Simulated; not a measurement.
**What other settings do to the phonons of BeSi2 (built on the sites of a database entry of CaSi2)**

Which inputs matter for the phonons of BeSi2 (built on the sites of a database entry of CaSi2), and which break the run?

Program: an electronic-structure code. Level of theory: DFT PBEsol, scalar-relativistic, plane waves, PAW. Results are calculated unless marked as measured.

This is a report of a sequence of runs, with most program output left out.

The structure was built from a prototype and need not be the compound's stable phase.

## (1) The starting structure

Symmetry: I4_1/amd, No. 141, tetragonal system. The conventional cell has a = 2.614 Å, b = 2.614 Å, c = 21.603 Å, α = 90.00°, β = 90.00°, γ = 90.00°. Nearest to Be lie 8 Si at 2.45 Å. Nearest to Si lie 4 Be at 2.45 Å and 6 Si at 2.55 to 2.61 Å. Farther neighbours are not listed.

Structure file:

```cif
data_structure
_symmetry_space_group_name_H-M 'I4_1/amd:1'
_symmetry_Int_Tables_number 141
_cell_length_a 2.6143
_cell_length_b 2.6143
_cell_length_c 21.6026
_cell_angle_alpha 90.000
_cell_angle_beta 90.000
_cell_angle_gamma 90.000
_cell_volume 147.65
loop_
_atom_site_label
_atom_site_type_symbol
_atom_site_symmetry_multiplicity
_atom_site_Wyckoff_symbol
_atom_site_fract_x
_atom_site_fract_y
_atom_site_fract_z
_atom_site_occupancy
Be1 Be 4 a 0.00000 0.50000 0.25000 1
Si1 Si 8 e 0.50000 0.00000 0.32426 1
```

## (2) Modes at Γ

The cell comes from relaxations at this level that are not shown. The zone centre is the only wavevector solved here; it holds the modes that light can see, as far as symmetry allows. No field response is asked, since the mesh shows no gap.

File input.yaml:

```yaml
crystal:
  lattice:
    - [-1.3071564216, 1.3071564216, 10.8013124412]
    - [1.3071564216, -1.3071564216, 10.8013124412]
    - [1.3071564216, 1.3071564216, -10.8013124412]
  atoms:
    - { symbol: Be, position: [0.75, 0.25, 0.5] }
    - { symbol: Be, position: [0.0, 0.0, 0.0] }
    - { symbol: Si, position: [0.3242578467, 0.8242578467, 0.5] }
    - { symbol: Si, position: [0.5742578467, 0.5742578467, 0.0] }
    - { symbol: Si, position: [0.1757421533, 0.6757421533, 0.5] }
    - { symbol: Si, position: [0.4257421533, 0.4257421533, 0.0] }
kpoints:
  mp_grid: { grid: [16, 16, 16] }
hamiltonian:
  xc: pbesol
scf:
  occupations: { method: methfessel_paxton, width: 0.15 }
output:
  eigenvalues: true
phonons:
  method: dfpt
```

Launch:

```sh
$ dft run input.yaml --threads 8 --pin off --max-ram 14336MiB --backend cpu --events-out ev --progress --plain --runs-dir out
```

It took 4.8 min on 8 threads of Arm Neoverse V1, shared host; peak memory 4.1 GiB.

This step gave:

| Property | Result |
| --- | --- |
| volume per atom | 12.30 Å³ |
| gap on the k-mesh | 0 eV |
| sum-rule residual before enforcement | 1.41e-5 eV/Å² |
| point group | 4/mmm |
| highest optical mode at the zone centre (no LO-TO term) | 397.9 cm⁻¹ |
| lowest optical zone-centre mode | 68.22 cm⁻¹ |

Patterns of degenerate modes are one choice out of their space. The modes at Γ (shares of kinetic energy by element, %):

| mode | frequency (cm⁻¹) | symmetry | Be % | Si % |
| --- | --- | --- | --- | --- |
| 1 | 0.0 | acoustic | 14 | 86 |
| 2 | 0.0 | acoustic | 14 | 86 |
| 3 | 0.0 | acoustic | 14 | 86 |
| 4 | 68.2 | Eg | 14 | 86 |
| 5 | 68.2 | Eg | 14 | 86 |
| 6 | 97.7 | Eu | 0 | 100 |
| 7 | 97.7 | Eu | 0 | 100 |
| 8 | 118.1 | Eg | 6 | 94 |
| 9 | 118.1 | Eg | 6 | 94 |
| 10 | 190.3 | B2u | 0 | 100 |
| 11 | 213.7 | Eu | 86 | 14 |
| 12 | 213.7 | Eu | 86 | 14 |
| 13 | 243.2 | B1g | 40 | 60 |
| 14 | 246.7 | Eg | 81 | 19 |
| 15 | 246.7 | Eg | 81 | 19 |
| 16 | 316.2 | A1g | 0 | 100 |
| 17 | 388.5 | B1g | 60 | 40 |
| 18 | 397.9 | A2u | 86 | 14 |

Displacements in mode 4 (68.2 cm⁻¹), the largest set to 1:
```
Be1 -0.02 -0.88  0.00
Be2  0.02  0.88  0.00
Si3 -0.02 -0.76  0.00
Si4  0.01  1.00  0.00
Si5 -0.01 -1.00  0.00
Si6  0.02  0.76  0.00
```

Displacements in mode 6 (97.7 cm⁻¹), the largest set to 1:
```
Be1  0.00 -0.09  0.00
Be2  0.00 -0.09  0.00
Si3  0.00 -0.97  0.00
Si4  0.00  1.00  0.00
Si5  0.00  1.00  0.00
Si6  0.00 -0.97  0.00
```

Before it was imposed, the acoustic sum rule was missed by 1.4e-5 eV/Å². Small misses are needed for a sound result but don't prove that mesh and cutoff are converged. The lowest optical mode is real, 68.2 cm⁻¹.

## (3) Test: a smaller cell

The change under test: a smaller cell. A smaller cell should stiffen most modes. Against the base run the input also has a 2×2×2 q mesh and a cap on SCF iterations.

input.yaml: that of step 2 with these lines changed.

```diff
@@ -2,5 +2,5 @@
   lattice:
-    - [-1.3071564216, 1.3071564216, 10.8013124412]
-    - [1.3071564216, -1.3071564216, 10.8013124412]
-    - [1.3071564216, 1.3071564216, -10.8013124412]
+    - [-1.2417986006, 1.2417986006, 10.2612468191]
+    - [1.2417986006, -1.2417986006, 10.2612468191]
+    - [1.2417986006, 1.2417986006, -10.2612468191]
   atoms:
@@ -18,2 +18,3 @@
   occupations: { method: methfessel_paxton, width: 0.15 }
+  max_iter: 50
 output:
@@ -22 +23,10 @@
   method: dfpt
+  qmesh: [2, 2, 2]
+  temperatures: { t_max: 1000, t_step: 50 }
+  qpath:
+    path:
+      - [[0.0, 0.0, 0.0], [0.0, 0.0, 0.5], [0.25, 0.25, 0.25], [0.0, 0.5, 0.0], [0.0, 0.0, 0.0], [0.5, 0.5, -0.5], [0.25366136, 0.74633864, -0.25366136]]
+      - [[-0.25366136, 0.25366136, 0.25366136], [0.0, 0.0, 0.0]]
+      - [[0.0, 0.0, 0.5], [-0.00732271, 0.00732271, 0.5]]
+      - [[0.5, 0.5, -0.00732271], [0.5, 0.5, -0.5]]
+    npoints: 10
```

The job ended after 7.2 min (8 threads; peak memory 4.2 GiB).

The run was cut off at the time limit after its SCF cycle had converged; no result of it is taken.

The program's message: “Warning: rende”

The fault put into the input: a cell 5 % too short on each side.

## (4) Test: SCF threshold 1e-07 eV

The change under test: SCF threshold 1e-07 eV. Left out, the threshold of a response run is 1e-10 eV or tighter, since second derivatives need a tighter ground state than energies do; the typed value is looser. Against the base run the input also has a 2×2×2 q mesh.

input.yaml: that of step 3 with these lines changed.

```diff
@@ -2,5 +2,5 @@
   lattice:
-    - [-1.2417986006, 1.2417986006, 10.2612468191]
-    - [1.2417986006, -1.2417986006, 10.2612468191]
-    - [1.2417986006, 1.2417986006, -10.2612468191]
+    - [-1.3071564216, 1.3071564216, 10.8013124412]
+    - [1.3071564216, -1.3071564216, 10.8013124412]
+    - [1.3071564216, 1.3071564216, -10.8013124412]
   atoms:
@@ -18,3 +18,3 @@
   occupations: { method: methfessel_paxton, width: 0.15 }
-  max_iter: 50
+  convergence: { dr2_threshold: 1.0e-07 }
 output:
```

The job ended after 7.2 min (8 threads; peak memory 4.9 GiB).

The run was cut off at the time limit after its SCF cycle had converged; no result of it is taken.

The program's message: “Warning: rende”

## (5) Results

| Item | Value |
| --- | --- |
| highest optical mode at the zone centre (no LO-TO term), base | 398 cm⁻¹ |
| lowest optical zone-centre mode, base | 68.2 cm⁻¹ |

With a smaller cell the run was stopped at its time limit after 431 s, which says nothing on the setting. With SCF threshold 1e-07 eV the run was stopped at its time limit after 430 s, which says nothing on the setting. With no gap, or one that is small against the smearing, the frequencies hang on the k mesh and the smearing, most of all near Kohn anomalies. The starting cell was built on a prototype and not taken from a measurement, so the phase need not exist. These are harmonic frequencies at zero temperature: anharmonic shifts, linewidths and thermal expansion are left out.

[Logs are printed without paths, hosts, clocks, repeated set-up lines and the standing remarks that a program may print on its own settings, such as how far it seeks lower states.]

[Hosts, paths, dates, database ids (printed as entryN), source tags and the programs' standing remarks are cut or masked in the printed files.]
